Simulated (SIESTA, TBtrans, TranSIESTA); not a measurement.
# Green-function transport: Au(111) with the stacking steps - -

Aim: how much does the transmission of Au(111) with the stacking steps - - hang on the level of theory, and what does each level cost? The current runs along the third cell vector; the first and last atoms are layers of the leads.

Calculated with SIESTA 5.4.2, TranSIESTA 5.4.2 and TBtrans 5.4.2; PBE, numerical atomic orbitals (DZP), PseudoDojo norm-conserving files converted to PSML; other levels are named step by step, in the first sound run; inputs show where later runs differ.

This is a report of a sequence of runs, with most program output left out.

## Step 1: Set-up

The cell holds 16 atoms: 16 Au. Its edges and angles: a = 2.949 Å, b = 2.949 Å, c = 38.521 Å, α = 90.0°, β = 90.0°, γ = 60.0°. Regions: left electrode layer, 3 atoms (3 Au); scattering region, 10 atoms (10 Au); right electrode layer, 3 atoms (3 Au). The structure's axis is c.

Coordinates:

```
Au
1.0
     2.94864    0.00000    0.00000
     1.47432    2.55359    0.00000
     0.00000    0.00000   38.52081
Au
16
Direct
  0.00000 0.00000 0.03125
  0.33333 0.33333 0.09375
  0.66667 0.66667 0.15625
  0.00000 0.00000 0.21875
  0.33333 0.33333 0.28125
  0.66667 0.66667 0.34375
  0.33333 0.33333 0.40625
  0.00000 0.00000 0.46875
  0.33333 0.33333 0.53125
  0.66667 0.66667 0.59375
  0.00000 0.00000 0.65625
  0.33333 0.33333 0.71875
  0.66667 0.66667 0.78125
  0.00000 0.00000 0.84375
  0.33333 0.33333 0.90625
  0.66667 0.66667 0.96875
```

## Step 2: Bulk run of the lead

First the electrode alone: a periodic run of one principal layer, saved for the self-energies. Its Fermi level is the reference for all that follows.

File ELEC.fdf:

```
SystemLabel ELEC
NumberOfAtoms 3
NumberOfSpecies 1
%block ChemicalSpeciesLabel
  1 79 Au
%endblock ChemicalSpeciesLabel
LatticeConstant 1.0 Ang
%block LatticeVectors
  2.948635 0.000000 0.000000
  1.474318 2.553593 0.000000
  0.000000 0.000000 7.222652
%endblock LatticeVectors
AtomicCoordinatesFormat Ang
%block AtomicCoordinatesAndAtomicSpecies
  0.000000 0.000000 1.203775 1
  1.474318 0.851198 3.611326 1
  2.948635 1.702395 6.018877 1
%endblock AtomicCoordinatesAndAtomicSpecies
XC.Functional GGA
XC.Authors PBE
PAO.BasisSize DZP
PAO.EnergyShift 0.01 Ry
PAO.SplitNorm 0.15
Mesh.Cutoff 300 Ry
ElectronicTemperature 300 K
Spin non-polarized
MaxSCFIterations 200
SCF.MustConverge true
SCF.DM.Tolerance 0.0001
SCF.H.Tolerance 0.001 eV
SCF.Mixer.Method Pulay
SCF.Mixer.Weight 0.05
SCF.Mixer.History 10
WriteMullikenPop 1
%block kgrid.MonkhorstPack
  10 0 0 0.0
  0 10 0 0.0
  0 0 14 0.0
%endblock kgrid.MonkhorstPack
Diag.ParallelOverK true
TS.HS.Save true
TS.DE.Save true
```

The run is started by

```sh
> OMP_NUM_THREADS=1 mpirun -n 4 siesta ELEC.fdf > dzp.lead.out
```

It took 7.3 s on 4 MPI ranks of Arm Neoverse V1, shared host; peak memory 0.63 GiB.

Numbers from this step:

```
free energy                                    : -12094.4277 eV
Fermi energy                                   : -1.592 eV
orbitals                                       : 57
largest coupling past the next principal layer : 0 eV
```

SIESTA lists orbital radii in bohr. The longest on the lead's atoms, 6.13 bohr, is 3.24 Å, so two such orbitals overlap up to 6.49 Å; the nearest atoms of layers two apart are 9.78 Å apart. The projectors of the pseudopotentials let the Hamiltonian reach a little farther than the overlap.

The open system couples each principal layer to its neighbours alone. The stored Hamiltonian has no element past the next layer.

## Step 3: The junction at zero bias, case PBE, DZP

This step: PBE, numerical atomic orbitals (DZP), PseudoDojo norm-conserving files converted to PSML; open system by non-equilibrium Green functions (TranSIESTA 5.4.2).

Now the junction itself. A periodic cycle gives a start, then the density is found from Green functions with open boundaries, summed on a complex contour that starts below the deepest valence shell.

File DEV.fdf:

```
SystemLabel DEV
NumberOfAtoms 16
NumberOfSpecies 1
%block ChemicalSpeciesLabel
  1 79 Au
%endblock ChemicalSpeciesLabel
LatticeConstant 1.0 Ang
%block LatticeVectors
  2.948635 0.000000 0.000000
  1.474318 2.553593 0.000000
  0.000000 0.000000 38.520810
%endblock LatticeVectors
AtomicCoordinatesFormat Ang
%block AtomicCoordinatesAndAtomicSpecies
  0.000000 0.000000 1.203775 1
  1.474318 0.851198 3.611326 1
  2.948635 1.702395 6.018877 1
  0.000000 0.000000 8.426427 1
  1.474318 0.851198 10.833978 1
  2.948635 1.702395 13.241528 1
  1.474318 0.851198 15.649079 1
  0.000000 0.000000 18.056630 1
  1.474318 0.851198 20.464180 1
  2.948635 1.702395 22.871731 1
  0.000000 0.000000 25.279282 1
  1.474318 0.851198 27.686832 1
  2.948635 1.702395 30.094383 1
  0.000000 0.000000 32.501933 1
  1.474318 0.851198 34.909484 1
  2.948635 1.702395 37.317035 1
%endblock AtomicCoordinatesAndAtomicSpecies
XC.Functional GGA
XC.Authors PBE
PAO.BasisSize DZP
PAO.EnergyShift 0.01 Ry
PAO.SplitNorm 0.15
Mesh.Cutoff 300 Ry
ElectronicTemperature 300 K
Spin non-polarized
MaxSCFIterations 200
SCF.MustConverge true
SCF.DM.Tolerance 0.002
SCF.H.Tolerance 0.03 eV
TS.SCF.DM.Tolerance 0.0001
TS.SCF.H.Tolerance 2.205e-04 Ry
SCF.Mixer.Method Pulay
SCF.Mixer.Weight 0.05
SCF.Mixer.History 10
WriteMullikenPop 1
%block kgrid.MonkhorstPack
  10 0 0 0.0
  0 10 0 0.0
  0 0 2 0.0
%endblock kgrid.MonkhorstPack
%block TS.Elecs
  Left
  Right
%endblock TS.Elecs
%block TS.Elec.Left
  HS ELEC.TSHS
  DM-init bulk
  chemical-potential Left
  semi-inf-direction -A3
  electrode-position 1
  bulk true
  Eta 0.0001 eV
  Out-of-core true
  tbt.Out-of-core false
%endblock TS.Elec.Left
%block TS.Elec.Right
  HS ELEC.TSHS
  DM-init bulk
  chemical-potential Right
  semi-inf-direction +A3
  electrode-position end -1
  bulk true
  Eta 0.0001 eV
  Out-of-core true
  tbt.Out-of-core false
%endblock TS.Elec.Right
%block TS.ChemPots
  Left
  Right
%endblock TS.ChemPots
%block TS.ChemPot.Left
  mu V/2
  contour.eq
    begin
      C-Left
      T-Left
    end
%endblock TS.ChemPot.Left
%block TS.Contour.C-Left
  part circle
  from -130.0 eV + V/2 to -10 kT + V/2
  points 40
  method g-legendre
%endblock TS.Contour.C-Left
%block TS.Contour.T-Left
  part tail
  from prev to inf
  points 10
  method g-fermi
%endblock TS.Contour.T-Left
%block TS.ChemPot.Right
  mu -V/2
  contour.eq
    begin
      C-Right
      T-Right
    end
%endblock TS.ChemPot.Right
%block TS.Contour.C-Right
  part circle
  from -130.0 eV - V/2 to -10 kT - V/2
  points 40
  method g-legendre
%endblock TS.Contour.C-Right
%block TS.Contour.T-Right
  part tail
  from prev to inf
  points 10
  method g-fermi
%endblock TS.Contour.T-Right
TS.Elecs.Neglect.Principal true
TS.Contours.Eq.Pole 2.5 eV
%block TS.Contours.nEq
  neq
%endblock TS.Contours.nEq
%block TS.Contour.nEq.neq
  part line
  from -|V|/2 - 5 kT to |V|/2 + 5 kT
  delta 0.02 eV
  method mid-rule
%endblock TS.Contour.nEq.neq
Diag.ParallelOverK true
SaveElectrostaticPotential true
DM.UseSaveDM true
SolutionMethod transiesta
TS.Voltage 0 eV
TS.SCF.dQ.Converge false
TS.Contours.nEq.Eta 0.005 eV
```

The run is started by

```sh
> OMP_NUM_THREADS=1 mpirun -n 4 siesta DEV.fdf > dzp.scf0.out
```

Wall time 2.2 min (4 MPI ranks); peak memory 0.85 GiB.

This step gave:

| Item | Value |
| --- | --- |
| orbitals | 304 |
| excess charge of the open region | 0.00163 e |

The open region is not held to a fixed charge; it ends 0.0016 electron over neutrality, which is small.

## Step 4: Transmission at zero bias, case PBE, DZP

This step: PBE, numerical atomic orbitals (DZP), PseudoDojo norm-conserving files converted to PSML; open system by non-equilibrium Green functions (TBtrans 5.4.2).

With the Hamiltonian fixed, the transmission follows on an energy grid along the real axis; no further self-consistency is needed.

File TBT.fdf:

```
TS.Voltage 0 eV
%block TBT.k
  18 0 0 0.0
  0 18 0 0.0
  0 0 1 0.0
%endblock TBT.k
%block TBT.Contour.line
  from -1.02 eV to 1.02 eV
  delta 0.04 eV
  method mid-rule
%endblock TBT.Contour.line
TBT.T.Bulk true
TBT.DOS.Gf true
TBT.T.Eig 0
TBT.Elecs.Eta 0.0001 eV
%include DEV.fdf
```

The run is started by

```sh
> OMP_NUM_THREADS=1 mpirun -n 4 tbtrans TBT.fdf > dzp.tbt0.out
```

The job ended after 50 s (4 MPI ranks; peak memory 0.17 GiB).

This step gave:

- transmission at the Fermi level: 0.7955
- open channels of the lead: 0.8053
- conductance: 0.7950 G₀
- conductance per area: 8.18e14 S/m²
- thermopower: -0.8058 μV/K

One spin. Table of transmission by energy, zero at the Fermi level:

energy (eV), transmission and a bar from the least value:
```
   -1.000      0.656 
   -0.920      0.657 #
   -0.880      0.656 
   -0.800      0.653 
   -0.720      0.658 #
   -0.640      0.664 ##
   -0.600      0.663 #
   -0.520      0.664 #
   -0.440      0.669 ##
   -0.360      0.675 ###
   -0.320      0.696 ######
   -0.240      0.766 ################
   -0.160      0.789 ###################
   -0.120      0.781 ##################
   -0.040      0.791 ###################
    0.000      0.795 ####################
    0.040      0.799 ####################
    0.120      0.802 #####################
    0.160      0.802 #####################
    0.240      0.799 ####################
    0.320      0.794 ###################
    0.360      0.791 ###################
    0.440      0.787 ##################
    0.520      0.772 ################
    0.600      0.828 ########################
    0.640      0.836 #########################
    0.720      0.855 ############################
    0.800      0.867 #############################
    0.880      0.870 ##############################
    0.920      0.870 ##############################
    1.000      0.871 ##############################
```

At the mean Fermi level; k in fractions of b1, b2. Transmission by k, the first 40 of 164 rows:

| k1 | k2 | weight | t |
| --- | --- | --- | --- |
| -0.4444 | 3.44e-17 | 0.006173 | 0.9014 |
| -0.3889 | 3.08e-17 | 0.006173 | 0.9999 |
| -0.3333 | -7.27e-19 | 0.006173 | 0.9997 |
| -0.2778 | 3.47e-17 | 0.006173 | 0.9998 |
| -0.2222 | 1.72e-17 | 0.006173 | 0.9999 |
| -0.1667 | -3.63e-19 | 0.006173 | 0.9999 |
| -0.1111 | 8.59e-18 | 0.006173 | 0.9999 |
| -0.05556 | 4.30e-18 | 0.006173 | 6.65e-9 |
| 0 | 0 | 0.003086 | 8.35e-11 |
| 0.5 | -3.06e-17 | 0.003086 | 0.7598 |
| -0.4444 | 0.05556 | 0.006173 | 0.8601 |
| -0.3889 | 0.05556 | 0.006173 | 0.9972 |
| -0.3333 | 0.05556 | 0.006173 | 0.9997 |
| -0.2778 | 0.05556 | 0.006173 | 0.9996 |
| -0.2222 | 0.05556 | 0.006173 | 0.9999 |
| -0.1667 | 0.05556 | 0.006173 | 0.9999 |
| -0.1111 | 0.05556 | 0.006173 | 0.9999 |
| -0.05556 | 0.05556 | 0.006173 | 0.9998 |
| 0 | 0.05556 | 0.006173 | 6.65e-9 |
| 0.05556 | 0.05556 | 0.006173 | 6.65e-9 |
| 0.1111 | 0.05556 | 0.006173 | 0.9998 |
| 0.1667 | 0.05556 | 0.006173 | 0.9999 |
| 0.2222 | 0.05556 | 0.006173 | 0.9999 |
| 0.2778 | 0.05556 | 0.006173 | 0.9999 |
| 0.3333 | 0.05556 | 0.006173 | 0.9996 |
| 0.3889 | 0.05556 | 0.006173 | 0.9997 |
| 0.4444 | 0.05556 | 0.006173 | 0.9972 |
| 0.5 | 0.05556 | 0.006173 | 0.86 |
| -0.4444 | 0.1111 | 0.006173 | 1.17e-13 |
| -0.3889 | 0.1111 | 0.006173 | 0.9946 |
| -0.3333 | 0.1111 | 0.006173 | 0.9993 |
| -0.2778 | 0.1111 | 0.006173 | 0.9986 |
| -0.2222 | 0.1111 | 0.006173 | 0.9995 |
| -0.1667 | 0.1111 | 0.006173 | 0.9999 |
| -0.1111 | 0.1111 | 0.006173 | 0.9999 |
| -0.05556 | 0.1111 | 0.006173 | 0.9999 |
| 0 | 0.1111 | 0.006173 | 0.9999 |
| 0.05556 | 0.1111 | 0.006173 | 0.9998 |
| 0.1111 | 0.1111 | 0.006173 | 0.9999 |
| 0.1667 | 0.1111 | 0.006173 | 0.9999 |

Mulliken DOS an atom, one spin over height of the atomic layer and energy from the Fermi level.

Ten even steps from '_' (0.094 states/eV) to '@' (0.480 states/eV), each cell a mean:
```
....__..__..______..
....................
....................
::::::::::::--------
::..................
..____________......
____________________
____________________
____________________
______..____________
..........________..
....................
....::::::..........
::----::----::::::::
====----==++##@@@@@@
____________________
____________________
____________________
____________________
____________________
....__..__....____..
::::::::::::........
```
Columns: height of the atomic layer (Å) from 8.43 to 30.1; rows upwards: energy from the Fermi level (eV) from -1 to 1.

One spin. The open channels of the lead by energy, zero at the Fermi level:

energy (eV), open channels of the lead and a bar from the least value:
```
   -1.000      0.669 
   -0.920      0.669 
   -0.880      0.670 
   -0.800      0.670 
   -0.720      0.670 
   -0.640      0.670 
   -0.600      0.676 #
   -0.520      0.676 #
   -0.440      0.713 ######
   -0.360      0.750 ###########
   -0.320      0.803 ###################
   -0.240      0.824 ######################
   -0.160      0.824 ######################
   -0.120      0.805 ###################
   -0.040      0.805 ###################
    0.000      0.805 ###################
    0.040      0.805 ###################
    0.120      0.805 ###################
    0.160      0.805 ###################
    0.240      0.805 ###################
    0.320      0.805 ###################
    0.360      0.805 ###################
    0.440      0.805 ###################
    0.520      0.805 ###################
    0.600      0.861 ###########################
    0.640      0.861 ###########################
    0.720      0.879 ##############################
    0.800      0.879 ##############################
    0.880      0.879 ##############################
    0.920      0.879 ##############################
    1.000      0.879 ##############################
```

One spin; device region. The density of states, device by energy, zero at the Fermi level; read off at these points:

energy (eV), density of states, device (states/eV) and a bar from the least value:
```
   -1.000       1.89 ######
   -0.920       1.44 ###
   -0.880       1.34 ###
   -0.800       1.25 ##
   -0.720       1.12 #
   -0.640       1.03 
   -0.600       1.00 
   -0.520       0.96 
   -0.440       1.08 #
   -0.360       1.40 ###
   -0.320       5.43 ##############################
   -0.240       2.04 #######
   -0.160       1.83 ######
   -0.120       1.55 ####
   -0.040       1.42 ###
    0.000       1.38 ###
    0.040       1.34 ###
    0.120       1.28 ##
    0.160       1.25 ##
    0.240       1.20 ##
    0.320       1.16 #
    0.360       1.15 #
    0.440       1.17 #
    0.520       1.21 ##
    0.600       1.82 ######
    0.640       1.58 ####
    0.680       2.48 ##########
    0.720       1.84 ######
    0.800       1.53 ####
    0.880       1.41 ###
    0.920       1.37 ###
    1.000       1.32 ##
```

The conductance is 0.795 G0. By hand: With G0 = 2e²/h = 77.48 µS, G = 0.795 × 77.48 µS = 61.6 µS, a resistance of 16.2 kΩ a cell. Mott's formula S = −(π²k²T/3e) d ln T/dE has the factor 7.33 µV/K × eV at 300 K; T(−0.05 eV) = 0.7902 and T(+0.05 eV) = 0.7996 give a slope of 0.119 per eV and S ≈ -0.870 µV/K, against -0.806 from the full integral. Per area that is a resistance of 0.00122 Ω µm².

## Step 5: The junction at zero bias, case basis TZP, energy shift 0.002 Ry

This step: PBE, numerical atomic orbitals (TZP), PseudoDojo norm-conserving files converted to PSML; open system by non-equilibrium Green functions (TranSIESTA 5.4.2).

Changed here: basis TZP, energy shift 0.002 Ry. A smaller basis is cheaper as a rule and a larger one more complete; the conductance shows what that is worth. The electrode was run again at this level first.

DEV.fdf: that of step 3 with these lines changed.

```diff
@@ -33,4 +33,4 @@
 XC.Authors PBE
-PAO.BasisSize DZP
-PAO.EnergyShift 0.01 Ry
+PAO.BasisSize TZP
+PAO.EnergyShift 0.002 Ry
 PAO.SplitNorm 0.15
```

The run is started by

```sh
> OMP_NUM_THREADS=1 mpirun -n 4 siesta DEV.fdf > long.scf0.out
```

Elapsed: 6 min, on 4 MPI ranks; peak memory 1.1 GiB.

The open region is not held to a fixed charge; it ends 0.0018 electron over neutrality, which is small.

## Step 6: Transmission at zero bias, case basis TZP, energy shift 0.002 Ry

This step: PBE, numerical atomic orbitals (TZP), PseudoDojo norm-conserving files converted to PSML; open system by non-equilibrium Green functions (TBtrans 5.4.2).

TBT.fdf is that of step 4.

The run is started by

```sh
> OMP_NUM_THREADS=1 mpirun -n 4 tbtrans TBT.fdf > long.tbt0.out
```

The job ended after 1.9 min (4 MPI ranks; peak memory 0.2 GiB).

One spin. Table of transmission by energy, zero at the Fermi level:

energy (eV), transmission and a bar from the least value:
```
   -1.000      0.656 #
   -0.960      0.658 #
   -0.880      0.655 
   -0.840      0.653 
   -0.800      0.652 
   -0.720      0.659 #
   -0.680      0.663 ##
   -0.640      0.665 ##
   -0.560      0.663 ##
   -0.520      0.664 ##
   -0.440      0.667 ##
   -0.400      0.669 ##
   -0.360      0.672 ###
   -0.280      0.745 #############
   -0.240      0.767 ################
   -0.200      0.781 #################
   -0.120      0.781 #################
   -0.080      0.787 ##################
   -0.040      0.791 ###################
    0.000      0.795 ###################
    0.040      0.799 ####################
    0.080      0.801 ####################
    0.120      0.803 ####################
    0.160      0.803 ####################
    0.200      0.802 ####################
    0.240      0.800 ####################
    0.280      0.798 ####################
    0.360      0.794 ###################
    0.400      0.792 ###################
    0.440      0.790 ###################
    0.520      0.774 ################
    0.560      0.793 ###################
    0.640      0.837 #########################
    0.680      0.843 ##########################
    0.720      0.874 ##############################
    0.800      0.868 #############################
    0.840      0.870 #############################
    0.880      0.871 ##############################
    0.960      0.871 ##############################
    1.000      0.872 ##############################
```

The conductance is 0.795 G0, within 0.5 % of that of the case PBE, DZP. Per area that is a resistance of 0.00122 Ω µm².

## Step 7: Self-consistent junction, 0 V, case basis TZP

This step: PBE, numerical atomic orbitals (TZP), PseudoDojo norm-conserving files converted to PSML; open system by non-equilibrium Green functions (TranSIESTA 5.4.2).

Changed here: basis TZP. A smaller basis is cheaper as a rule and a larger one more complete; the conductance shows what that is worth. The electrode was run again at this level first.

DEV.fdf: that of step 5 with these lines changed.

```diff
@@ -34,3 +34,3 @@
 PAO.BasisSize TZP
-PAO.EnergyShift 0.002 Ry
+PAO.EnergyShift 0.01 Ry
 PAO.SplitNorm 0.15
```

The run is started by

```sh
> OMP_NUM_THREADS=1 mpirun -n 4 siesta DEV.fdf > tzp.scf0.out
```

It took 4.3 min on 4 MPI ranks; peak memory 0.95 GiB.

The open region is not held to a fixed charge; it ends 0.0019 electron over neutrality, which is small.

## Step 8: Transmission at zero bias, case basis TZP

This step: PBE, numerical atomic orbitals (TZP), PseudoDojo norm-conserving files converted to PSML; open system by non-equilibrium Green functions (TBtrans 5.4.2).

TBT.fdf is that of step 6.

The run is started by

```sh
> OMP_NUM_THREADS=1 mpirun -n 4 tbtrans TBT.fdf > tzp.tbt0.out
```

The job ended after 1.7 min (4 MPI ranks; peak memory 0.19 GiB).

One spin. Transmission against energy, zero at the Fermi level:

| energy (eV) | transmission |
| --- | --- |
| -1.000 | 0.656 |
| -0.960 | 0.657 |
| -0.880 | 0.656 |
| -0.840 | 0.654 |
| -0.800 | 0.652 |
| -0.720 | 0.658 |
| -0.680 | 0.662 |
| -0.640 | 0.665 |
| -0.560 | 0.664 |
| -0.520 | 0.664 |
| -0.440 | 0.668 |
| -0.400 | 0.670 |
| -0.360 | 0.673 |
| -0.280 | 0.739 |
| -0.240 | 0.764 |
| -0.200 | 0.779 |
| -0.120 | 0.781 |
| -0.080 | 0.786 |
| -0.040 | 0.791 |
| 0.000 | 0.795 |
| 0.040 | 0.799 |
| 0.080 | 0.802 |
| 0.120 | 0.803 |
| 0.200 | 0.801 |
| 0.240 | 0.799 |
| 0.280 | 0.797 |
| 0.360 | 0.791 |
| 0.400 | 0.789 |
| 0.440 | 0.788 |
| 0.520 | 0.772 |
| 0.560 | 0.792 |
| 0.640 | 0.837 |
| 0.680 | 0.842 |
| 0.720 | 0.857 |
| 0.800 | 0.868 |
| 0.840 | 0.870 |
| 0.880 | 0.870 |
| 0.960 | 0.871 |
| 1.000 | 0.872 |

The conductance is 0.795 G0, within 0.5 % of that of the case PBE, DZP. Per area that is a resistance of 0.00122 Ω µm².

## Step 9: Self-consistent junction, 0 V, case basis DZ

This step: PBE, numerical atomic orbitals (DZ), PseudoDojo norm-conserving files converted to PSML; open system by non-equilibrium Green functions (TranSIESTA 5.4.2).

Changed here: basis DZ. A smaller basis is cheaper as a rule and a larger one more complete; the conductance shows what that is worth. The electrode was run again at this level first.

DEV.fdf: that of step 7 with these lines changed.

```diff
@@ -33,3 +33,3 @@
 XC.Authors PBE
-PAO.BasisSize TZP
+PAO.BasisSize DZ
 PAO.EnergyShift 0.01 Ry
```

The run is started by

```sh
> OMP_NUM_THREADS=1 mpirun -n 4 siesta DEV.fdf > dz.scf0.out
```

Wall time 74 s (4 MPI ranks); peak memory 0.76 GiB.

The open region is not held to a fixed charge; it ends 0.0034 electron under neutrality, which is small.

[end of part 1 of 2]

[Logs are printed without paths, hosts, clocks, repeated set-up lines and the standing remarks that a program may print on its own settings, such as how far it seeks lower states.]

[Hosts, paths, dates, database ids (printed as entryN), source tags and the programs' standing remarks are cut or masked in the printed files.]
